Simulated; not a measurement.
Entries from a set of simulations; values are calculated unless marked as measured.

```
The (110) face of zinc-blende AlP (22-atom slab): surface electronic structure
1.0
     3.86292    0.00000    0.00000
     0.00000    5.46300    0.00000
     0.00000    0.00000   33.61462
P Al
11 11
Direct
  0.50000 0.27800 0.79322
  0.00000 0.74777 0.72957
  0.50000 0.25475 0.67318
  0.00000 0.75000 0.61492
  0.50000 0.25000 0.55746
  0.00000 0.75000 0.50000
  0.50000 0.25000 0.44254
  0.00000 0.75000 0.38508
  0.50000 0.25475 0.32682
  0.00000 0.74777 0.27043
  0.50000 0.27800 0.20678
  0.00000 0.07534 0.77395
  0.50000 0.49697 0.73266
  0.00000 0.00202 0.67196
  0.50000 0.50000 0.61492
  0.00000 0.00000 0.55746
  0.50000 0.50000 0.50000
  0.00000 0.00000 0.44254
  0.50000 0.50000 0.38508
  0.00000 0.00202 0.32804
  0.50000 0.49697 0.26734
  0.00000 0.07534 0.22605
# method: DFT, PBEsol, plane-wave PAW, scalar-relativistic; PAW set soft_1
# program: unnamed code
# settings of one run: cutoff 420 eV, 8×6×1 k-mesh, Fermi-Dirac occupations, smearing width 0.02 eV, photon energies (21.2, 100, 1486.7, 2150, 5950) eV, gaussian fwhm 0.35 eV, lorentzian fwhm at zero 0.2 eV, lorentzian slope 0.03 eV per eV, sample temperature 300 K, light unpolarised, analyser angle 60 deg from the beam (unpolarised) or the polarisation (linear), emission gaussian fwhm 0.8 eV, emission angle 60 deg from the normal, DOS method Gaussian, spectral half width 0.05 eV, supercell matrix ([1, 0, 0], [0, 1, 0], [0, 0, 1]), primitive lattice ([3.862924, 0.0, 0.0], [0.0, 5.463, 0.0], [0.0, 0.0, 33.614622]) Å, paw, PAW set soft 1
# cost: 2 runs, 4.6 min in all on 4 threads of Intel Xeon at 2.50GHz (Skylake/Cascade Lake), shared host (the runs of this entry)
# notes: The program’s warnings: xc potential rough in thin density. The affinity uses the Kohn–Sham gap, which is too small, so the true affinity is lower and the true ionisation potential usually higher.
# ionisation potential: 5.72 eV
# electron affinity (Kohn–Sham): 4.66 eV
```

[Logs are printed without paths, hosts, clocks, repeated set-up lines and the standing remarks that a program may print on its own settings, such as how far it seeks lower states.]

[Hosts, paths, dates, database ids (printed as entryN), source tags and the programs' standing remarks are cut or masked in the printed files.]

[Maps of the electrostatic potential energy from the program leave out the sawtooth potential of an applied field or a dipole correction, so their vacuum need not be flat; work functions include it.]
